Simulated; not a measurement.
# Se on Ta(110): change of the work function, part 3 of 4

Wanted: Δφ(θ) for Se/Ta(110), starting from the shortbridge site.

Plane-wave DFT, PBE, built-in PAW (the session's first sound run).

So far, work function, upper face (eV): step 2 (the clean slab) 4.76; step 3 (17 atoms, coverage 0.25 ML, cell 2x2) 4.83.

**4. Adsorbate added, k-mesh 6×6×1, coverage 0.5 ML**

System of this step: Se/Ta(110). The cell holds 18 atoms: 16 Ta and 2 Se. Its edges and angles: a = 5.733 Å, b = 5.733 Å, c = 27.622 Å, α = 90.0°, β = 90.0°, γ = 70.5°. Vacuum lies along c.

Another coverage, to see how the dipoles act on each other as their distance changes.

The input, input.yaml:

```yaml
crystal:
  lattice:
    - [4.6810468914, -3.31, 0.0]
    - [4.6810468914, 3.31, 0.0]
    - [0.0, 0.0, 27.6215117134]
  atoms:
    - { symbol: Ta, position: [0.0, 0.0, 0.3258329991] }
    - { symbol: Ta, position: [0.25, 0.25, 0.4105685295] }
    - { symbol: Ta, position: [0.0, 0.0, 0.4954787697] }
    - { symbol: Ta, position: [0.25, 0.25, 0.5769026569] }
    - { symbol: Ta, position: [0.0, 0.5, 0.3258329991] }
    - { symbol: Ta, position: [0.25, 0.75, 0.4105685295] }
    - { symbol: Ta, position: [0.0, 0.5, 0.4954787697] }
    - { symbol: Ta, position: [0.25, 0.75, 0.5769026569] }
    - { symbol: Ta, position: [0.5, 0.0, 0.3258329991] }
    - { symbol: Ta, position: [0.75, 0.25, 0.4105685295] }
    - { symbol: Ta, position: [0.5, 0.0, 0.4954787697] }
    - { symbol: Ta, position: [0.75, 0.25, 0.5769026569] }
    - { symbol: Ta, position: [0.5, 0.5, 0.3258329991] }
    - { symbol: Ta, position: [0.75, 0.75, 0.4105685295] }
    - { symbol: Ta, position: [0.5, 0.5, 0.4954787697] }
    - { symbol: Ta, position: [0.75, 0.75, 0.5769026569] }
    - { symbol: Se, position: [0.0, 0.25, 0.6741670009] }
    - { symbol: Se, position: [0.5, 0.75, 0.6741670009] }
kpoints:
  mp_grid: { grid: [6, 6, 1] }
hamiltonian:
  xc: pbe
scf:
  occupations: { method: fermi_dirac, width: 0.1 }
  convergence: { dr2_threshold: 1.0e-08 }
efield:
  axis: 3
  dipole_correction: true
  ramp_position: 0.97
  ramp_width: 0.06
relax:
  f_tol: 0.02
  max_steps: 60
  constraints: [{ sites: [0, 1, 4, 5, 8, 9, 12, 13] }]
output:
  bader: true
  dos: { projected: true, e_range: [-8, 4] }
  write_potential: true
  write_density: true
  volumetric_format: npy
```

On the command line:

```sh
$ dft run input.yaml --threads 4 --pin off --max-ram 12288MiB --backend cpu --events-out ev --progress --plain --runs-dir out
```

Numbers of over 12 decimals in the logs are rounded to 6 here.

Log:

```text
[...]
Crystal: 18 atoms, lattice volume = 855.950 Å³
Basis set: ecut = 420 eV, 16753 PW (Γ), exchange–correlation on 80×80×384 points (8 copies of the dense FFT grid, shifted against one another)
Bands: 144, of which v1, the nominal top of the filled ones, is band 120 counted from 1 (119 counted from 0)
Symmetry: 4 space group operations
[...]
k-points: 20 of 36
[...]
SCF iter   1: F=—  HF=-169847.564466 eV  |F-HF|=—  |Δ(HF+E_count)|=         —  Δρ=6.92e-3  dr2=9.81e0  ethr=1.77e-3  p=-0.114 e·Å  D=-2.42e-2 V/Å  ΔV_dip=0.67 eV  dr2_dipole=1.03e0  V_vac-E_F(+/−)=5.65/4.98 eV  ⟨swp⟩=9.1  Hψ=13765  notcnv=0  defer=2
[...]
SCF iter   9: F=-169847.272643 eV  HF=-169847.272643 eV  |F-HF|=2.28e-8  |Δ(HF+E_count)|=   7.98e-8  Δρ=6.81e-7  dr2=7.30e-9  ethr=4.17e-12  p=-0.106 e·Å  D=-2.23e-2 V/Å  ΔV_dip=0.62 eV  dr2_dipole=3.33e-10  V_vac-E_F(+/−)=5.40/4.78 eV  ⟨swp⟩=14.4  Hψ=22467  notcnv=0
SCF 1 converged in 9 iterations: F = -169847.272643 eV  dr2 = 7.30e-9
[...]
relax step   1: F+E_penalty+E_count = -169847.27264279 eV  Δ(F+E_penalty+E_count) = +0.000e0 eV  max|allowed force component| = 2.682e0 eV/Å  Δτ_max = 0.0000 Å  (9 SCF iters, accepted)
[...]
SCF iter  10: F=-169848.799231 eV  HF=-169848.799231 eV  |F-HF|=7.95e-9  |Δ(HF+E_count)|=   5.91e-8  Δρ=3.88e-7  dr2=4.61e-9  ethr=4.17e-12  p=-0.044 e·Å  D=-9.28e-3 V/Å  ΔV_dip=0.26 eV  dr2_dipole=1.30e-9  V_vac-E_F(+/−)=5.04/4.78 eV  ⟨swp⟩=14.5  Hψ=21656  notcnv=0
SCF 2 converged in 10 iterations: F = -169848.799231 eV  dr2 = 4.61e-9
relax step   2: F+E_penalty+E_count = -169848.79923059 eV  Δ(F+E_penalty+E_count) = -1.527e0 eV  max|allowed force component| = 2.261e0 eV/Å  Δτ_max = 0.1950 Å  (10 SCF iters, accepted)
[...]
SCF iter  10: F=-169849.547815 eV  HF=-169849.547815 eV  |F-HF|=4.42e-9  |Δ(HF+E_count)|=   2.02e-8  Δρ=2.27e-7  dr2=1.04e-9  ethr=4.17e-12  p=0.004 e·Å  D=8.11e-4 V/Å  ΔV_dip=-0.02 eV  dr2_dipole=2.79e-10  V_vac-E_F(+/−)=4.76/4.79 eV  ⟨swp⟩=13.9  Hψ=20757  notcnv=0
SCF 3 converged in 10 iterations: F = -169849.547815 eV  dr2 = 1.04e-9
relax step   3: F+E_penalty+E_count = -169849.54781512 eV  Δ(F+E_penalty+E_count) = -7.486e-1 eV  max|allowed force component| = 4.979e-1 eV/Å  Δτ_max = 0.1950 Å  (10 SCF iters, accepted)
[...]
relax step   4: F+E_penalty+E_count = -169849.63430076 eV  Δ(F+E_penalty+E_count) = -8.649e-2 eV  max|allowed force component| = 1.780e-1 eV/Å  Δτ_max = 0.1938 Å  (9 SCF iters, accepted)
SCF iter   1: F=—  HF=-169849.645503 eV  |F-HF|=—  |Δ(HF+E_count)|=         —  Δρ=1.25e-3  dr2=6.33e-2  ethr=2.48e-4  p=0.006 e·Å  D=1.28e-3 V/Å  ΔV_dip=-0.04 eV  dr2_dipole=7.96e-4  V_vac-E_F(+/−)=4.75/4.79 eV  ⟨swp⟩=2.5  Hψ=4896  notcnv=0  defer=13
[...]
SCF iter   8: F=-169849.642655 eV  HF=-169849.642655 eV  |F-HF|=8.38e-9  |Δ(HF+E_count)|=   5.16e-8  Δρ=3.17e-7  dr2=1.53e-9  ethr=4.17e-12  p=0.004 e·Å  D=7.97e-4 V/Å  ΔV_dip=-0.02 eV  dr2_dipole=1.98e-11  V_vac-E_F(+/−)=4.77/4.79 eV  ⟨swp⟩=12.8  Hψ=21652  notcnv=0
SCF 5 converged in 8 iterations: F = -169849.642655 eV  dr2 = 1.53e-9
relax step   5: F+E_penalty+E_count = -169849.64265507 eV  Δ(F+E_penalty+E_count) = -8.354e-3 eV  max|allowed force component| = 5.381e-3 eV/Å  Δτ_max = 0.0376 Å  (8 SCF iters, accepted)
[...]
SCF converged after 8 iterations
Free energy (F): -169849.642655 eV
[...]
Internal energy: -169848.946579 eV  (E = F + TS)
E sigma→0 (E₀):  -169849.294617 eV
Entropy (-TS):   -0.696076 eV (-38.671 meV/atom)
Fermi energy:    3.998911 eV
Dipole field:    D = 0.000800 V/Å  (p = 0.003782 e·Å, saw-weighted, corrected)
Work function:   Φ+ = 4.7721 eV   Φ− = 4.7941 eV
[...]
--- Forces (eV/Å), atoms counted from 1 ---
  atom   1  Ta     0.00652713    -0.01878436     0.34853060
  atom   2  Ta     0.01779949    -0.03690990    -0.35318909
  atom   3  Ta     0.00058779     0.00538111     0.00083262
  atom   4  Ta    -0.00472193    -0.00023931     0.00456796
  atom   5  Ta    -0.00652713     0.01878436     0.34853060
  atom   6  Ta    -0.01779949     0.03690990    -0.35318909
  atom   7  Ta    -0.00058779    -0.00538111     0.00083262
  atom   8  Ta     0.00472193     0.00023931     0.00456796
  atom   9  Ta    -0.00652713     0.01878436     0.34853060
  atom  10  Ta    -0.01779949     0.03690990    -0.35318909
  atom  11  Ta    -0.00058779    -0.00538111     0.00083262
  atom  12  Ta     0.00472193     0.00023931     0.00456796
  atom  13  Ta     0.00652713    -0.01878436     0.34853060
  atom  14  Ta     0.01779949    -0.03690990    -0.35318909
  atom  15  Ta     0.00058779     0.00538111     0.00083262
  atom  16  Ta    -0.00472193    -0.00023931     0.00456796
  atom  17  Se    -0.00000000     0.00000000    -0.00149323
  atom  18  Se    -0.00000000     0.00000000    -0.00149323
  max |Σ_I F_I| component: 1.81e-5 eV/Å
--- Band table (eV; the first three rows and the last of 20) ---
  k-point 0: bands = [... 116 lower, 4.0819, 4.1575, 4.1798, 4.3370, 4.3767, 4.5356, 4.6812, 5.0887, ... 20 higher]
  k-point 1: bands = [... 116 lower, 3.8998, 4.0052, 4.0798, 4.1525, 4.3519, 4.4746, 4.6111, 4.7767, ... 20 higher]
  k-point 2: bands = [... 116 lower, 3.6397, 3.6840, 3.7019, 3.9176, 3.9483, 3.9979, 4.0114, 4.0605, ... 20 higher]
  k-point 19: bands = [... 116 lower, 4.0454, 4.0991, 4.1364, 4.1479, 4.1565, 4.3342, 4.3518, 4.3567, ... 20 higher]
--- Relaxed structure (5 steps of the walk, 5 accepted, 0 SCFs on fresh bases) ---
  F+E_penalty+E_count = -169849.64265507 eV   max|allowed force component| = 5.381e-3 eV/Å
  atoms:
    - { symbol: Ta, position: [0.0, 0.0, 0.325833] }
    - { symbol: Ta, position: [0.25, 0.25, 0.410569] }
    - { symbol: Ta, position: [-0.000453416, 0.000577914, 0.494843] }
    - { symbol: Ta, position: [0.253813, 0.253779, 0.579326] }
    - { symbol: Ta, position: [-5.551115123125783e-17, 0.5, 0.325833] }
    - { symbol: Ta, position: [0.25, 0.75, 0.410569] }
    - { symbol: Ta, position: [0.000453416, 0.499422, 0.494843] }
    - { symbol: Ta, position: [0.246187, 0.746221, 0.579326] }
    - { symbol: Ta, position: [0.5, -5.551115123125783e-17, 0.325833] }
    - { symbol: Ta, position: [0.75, 0.25, 0.410569] }
    - { symbol: Ta, position: [0.500453, -0.000577914, 0.494843] }
    - { symbol: Ta, position: [0.746187, 0.246221, 0.579326] }
    - { symbol: Ta, position: [0.5, 0.5, 0.325833] }
    - { symbol: Ta, position: [0.75, 0.75, 0.410569] }
    - { symbol: Ta, position: [0.499547, 0.500578, 0.494843] }
    - { symbol: Ta, position: [0.753813, 0.753779, 0.579326] }
    - { symbol: Se, position: [-2.7755575615628914e-17, 0.25, 0.654397] }
    - { symbol: Se, position: [0.5, 0.75, 0.654397] }
--- Bader charges: 18 sites ---
  site symbol  charge [e]  shift [e]
     0     Ta     -0.1025     0.0000
     1     Ta      0.0895     0.0000
     2     Ta      0.0759     0.0000
     3     Ta      0.2888     0.0010
     4     Ta     -0.1025     0.0000
     5     Ta      0.0896     0.0000
     6     Ta      0.0759     0.0000
     7     Ta      0.2888     0.0010
     8     Ta     -0.1025     0.0000
     9     Ta      0.0896     0.0000
    10     Ta      0.0759     0.0000
    11     Ta      0.2888     0.0010
    12     Ta     -0.1025     0.0000
    13     Ta      0.0896     0.0000
    14     Ta      0.0759     0.0000
    15     Ta      0.2888     0.0010
    16     Se     -0.7035     0.0020
    17     Se     -0.7035     0.0020
  estimated error of the sums over rays = 6.7e-4 e
```

Run time: 7.6 min. Hardware: 4 threads of Arm Neoverse V1, shared host; peak memory 3.9 GiB; 30 min of CPU time.

The steps of the relaxation:

```csv
step,energy less that of the first step (eV),largest force component (eV/Å)
1,0.0000,2.6817
2,-1.5266,2.2615
3,-2.2752,0.4979
4,-2.3617,0.1780
5,-2.3700,0.0054
```

The run keeps the 4 symmetry operations that it works with, so distortions that break them were not tested.

The atoms that moved most (Å):

```csv
atom,dx,dy,dz,length
Se18,0.000,0.000,-0.546,0.546
Se17,0.000,0.000,-0.546,0.546
Ta4,0.036,0.000,0.067,0.076
Ta16,0.036,0.000,0.067,0.076
Ta12,-0.036,0.000,0.067,0.076
Ta8,-0.036,0.000,0.067,0.076
Ta11,-0.001,-0.003,-0.018,0.018
Ta3,0.001,0.003,-0.018,0.018
```

The relaxed structure:

```xyz
18
Lattice="4.6810 -3.3100 0.0000 4.6810 3.3100 0.0000 0.0000 0.0000 27.6215" Properties=species:S:1:pos:R:3
Ta    0.0000    0.0000    9.0000
Ta    2.3405    0.0000   11.3405
Ta    0.0006    0.0034   13.6683
Ta    2.3761   -0.0001   16.0019
Ta    2.3405    1.6550    9.0000
Ta    4.6810    1.6550   11.3405
Ta    2.3399    1.6516   13.6683
Ta    4.6455    1.6551   16.0019
Ta    2.3405   -1.6550    9.0000
Ta    4.6810   -1.6550   11.3405
Ta    2.3399   -1.6584   13.6683
Ta    4.6455   -1.6549   16.0019
Ta    4.6810    0.0000    9.0000
Ta    7.0216    0.0000   11.3405
Ta    4.6816    0.0034   13.6683
Ta    7.0571   -0.0001   16.0019
Se    1.1703    0.8275   18.0754
Se    5.8513    0.8275   18.0754
```

Numbers from this step:

```yaml
energy_at_zero_smearing: -169849.2946 eV
work_function_upper_face: 4.772 eV
work_function_lower_face: 4.794 eV
dipole_along_the_normal: 0.003782 e·Å
step_between_the_vacuum_levels: -0.02208 eV
```

The density of states has structure finer than the step of the table below, so its rows give means over 0.25 eV, whole bins alone (the curve runs from -8 to 1.98 eV). Peaks (eV: height): -2.080: 21.4, -1.470: 32.2, -1.380: 43.3, -1.110: 33.1, -0.990: 31.9, -0.780: 30.1, -0.360: 31.1.

The density of states by energy, zero at the Fermi level; means over each step:

energy (eV), density of states (states/eV a cell) and a bar:
```
    -7.75        0.0 
    -7.50        0.1 
    -7.25        0.9 #
    -7.00        0.9 #
    -6.75        1.0 #
    -6.50        1.0 #
    -6.25        1.7 ##
    -6.00        2.4 ###
    -5.75        2.6 ###
    -5.50        2.4 ###
    -5.25        1.8 ##
    -5.00        8.0 ########
    -4.75        5.9 ######
    -4.50        5.1 #####
    -4.25       11.1 ############
    -4.00       12.4 #############
    -3.75       15.0 ################
    -3.50       14.6 ################
    -3.25       15.5 #################
    -3.00       19.1 ####################
    -2.75       17.3 ##################
    -2.50       13.6 ###############
    -2.25       12.5 #############
    -2.00       13.7 ###############
    -1.75        7.8 ########
    -1.50       23.6 #########################
    -1.25       28.2 ##############################
    -1.00       27.6 #############################
    -0.75       24.5 ##########################
    -0.50       25.6 ###########################
    -0.25       27.2 #############################
     0.00       22.0 #######################
     0.25       16.6 ##################
     0.50       10.9 ############
     0.75       13.3 ##############
     1.00       14.6 ################
     1.25       11.3 ############
     1.50       10.5 ###########
     1.75       10.7 ###########
```

Projected DOS per atom over height of the atomic layer and energy from the Fermi level. Layers: Ta4 Ta4 Ta4 Ta4 Se2 from below.

Ten even steps from '0' (0.00 states/eV) to '9' (2.04 states/eV), each cell a mean:
```
42130
32231
32252
42231
85552
96662
87761
79851
32322
22345
45445
34446
23337
12336
11112
01123
00000
00000
00000
00000
00000
00000
```
Columns: height of the atomic layer (Å) from 9 to 18.1 (not evenly spaced); rows upwards: energy from the Fermi level (eV) from -7.96 to 1.95.

The relaxation took 5 steps and lowered the energy by 2.4 eV; the largest force on the free atoms ends at 0.0054 eV/Å.

The covered face has 4.77 eV, +0.01 eV against the clean one; the bare back face has moved by -0.02 eV, a measure of how thin the slab is.

**5. Adsorbate added, k-mesh 11×11×1, coverage 1 ML**

System of this step: Se/Ta(110). The cell holds 5 atoms: 4 Ta and 1 Se. Its edges and angles: a = 2.867 Å, b = 2.867 Å, c = 27.622 Å, α = 90.0°, β = 90.0°, γ = 70.5°. Vacuum lies along c.

Another coverage, to see how the dipoles act on each other as their distance changes.

input.yaml, the sections that differ from step 4:

```yaml
crystal:
  lattice:
    - [2.3405234457, -1.655, 0.0]
    - [2.3405234457, 1.655, 0.0]
    - [0.0, 0.0, 27.6215117134]
  atoms:
    - { symbol: Ta, position: [0.0, 0.0, 0.3258329991] }
    - { symbol: Ta, position: [0.5, 0.5, 0.4105685295] }
    - { symbol: Ta, position: [0.0, 0.0, 0.4954787697] }
    - { symbol: Ta, position: [0.5, 0.5, 0.5769026569] }
    - { symbol: Se, position: [0.0, 0.5, 0.6741670009] }
kpoints:
  mp_grid: { grid: [11, 11, 1] }
relax:
  f_tol: 0.02
  max_steps: 60
  constraints: [{ sites: [0, 1] }]
output:
  bader: true
  write_potential: true
  write_density: true
  volumetric_format: npy
# hamiltonian, scf, efield: as in step 4
```

Log:

```text
[...]
Crystal: 5 atoms, lattice volume = 213.988 Å³
Basis set: ecut = 420 eV, 4191 PW (Γ), exchange–correlation on 40×40×384 points (8 copies of the dense FFT grid, shifted against one another)
Bands: 41, of which v1, the nominal top of the filled ones, is band 34 counted from 1 (33 counted from 0)
Symmetry: 2 space group operations
[...]
- { symbol: Ta, position: [0.5, 0.5, 0.579236] }
    - { symbol: Se, position: [-5.551115123125783e-17, 0.5, 0.659485] }
--- Bader charges: 5 sites ---
  site symbol  charge [e]  shift [e]
     0     Ta     -0.1084     0.0000
     1     Ta      0.0875     0.0000
     2     Ta      0.0882     0.0000
     3     Ta      0.3600     0.0016
     4     Se     -0.4273     0.0016
  estimated error of the sums over rays = 4.3e-4 e
[key lines of the parts left out:]
SCF converged after 6 iterations
Free energy (F): -45197.174160 eV
Fermi energy:    4.947977 eV
Dipole field:    D = 0.020190 V/Å  (p = 0.023876 e·Å, saw-weighted, corrected)
Work function:   Φ+ = 4.2383 eV   Φ− = 4.7960 eV
```

Wall time 75 s (4 threads); peak memory 0.76 GiB.

Relaxation path:

```csv
step,energy less that of the first step (eV),largest force component (eV/Å)
1,0.0000,1.5928
2,-0.3923,0.5715
3,-0.4348,0.3624
4,-0.4433,0.0326
5,-0.4434,0.0008
```

The run keeps the 2 symmetry operations that it works with, so distortions that break them were not tested.

The atoms that moved most (Å):

```csv
atom,dx,dy,dz,length
Se5,0.000,0.000,-0.406,0.406
Ta4,0.000,0.000,0.064,0.064
Ta3,0.000,0.000,-0.011,0.011
```

The relaxed structure:

```cif
data_structure
_symmetry_space_group_name_H-M 'P 1'
_symmetry_Int_Tables_number 1
_cell_length_a 2.8665
_cell_length_b 2.8665
_cell_length_c 27.6215
_cell_angle_alpha 90.000
_cell_angle_beta 90.000
_cell_angle_gamma 70.529
_cell_volume 213.99
loop_
_atom_site_label
_atom_site_type_symbol
_atom_site_fract_x
_atom_site_fract_y
_atom_site_fract_z
_atom_site_occupancy
Ta1 Ta 0.00000 0.00000 0.32583 1
Ta2 Ta 0.50000 0.50000 0.41057 1
Ta3 Ta 0.00000 0.00000 0.49509 1
Ta4 Ta 0.50000 0.50000 0.57924 1
Se5 Se 0.00000 0.50000 0.65949 1
```

The relaxation took 5 steps and lowered the energy by 0.44 eV; the largest force on the free atoms ends at 8.2e-4 eV/Å.

The covered face has 4.24 eV, -0.53 eV against the clean one; the bare back face has moved by -0.02 eV, a measure of how thin the slab is.

**6. Work function against coverage**

This step: plane-wave DFT, PBE, built-in PAW; work function against coverage.

The runs are now put side by side.

This step gave:

```yaml
work_function_of_the_clean_face: 4.763 eV
largest_change_of_the_work_function: -0.5250 eV
```

The work function of the covered face by coverage:

```csv
coverage (adsorbates/nm²),work function of the covered face (eV)
0.00,4.76
3.23,4.83
6.45,4.77
12.91,4.24
```

The dipole per adsorbate comes from the change of the cell's dipole. Coverage, by row:

```csv
coverage (1/nm²),coverage (ML),work function (eV),change (eV),"dipole per adsorbate, positive end outwards (debye)",mean height of the added atoms over the highest substrate atom (Å)
3.227,0.25,4.834,0.07079,-0.073,2.054
6.454,0.5,4.772,0.008697,-0.014,2.074
12.91,1,4.238,-0.525,0.103,2.217
```

[end of part 3 of 4]

[Logs are printed without paths, hosts, clocks, repeated set-up lines and the standing remarks that a program may print on its own settings, such as how far it seeks lower states.]

[Hosts, paths, dates, database ids (printed as entryN), source tags and the programs' standing remarks are cut or masked in the printed files.]

[Maps of the electrostatic potential energy from the program leave out the sawtooth potential of an applied field or a dipole correction, so their vacuum need not be flat; planar profiles and work functions include it.]

[The density of states shown here was stored with 400 of the rows of the run's finer table, so its peaks can read low, often by over a quarter, or be missed, and its means over a window can be off by a tenth or more.]
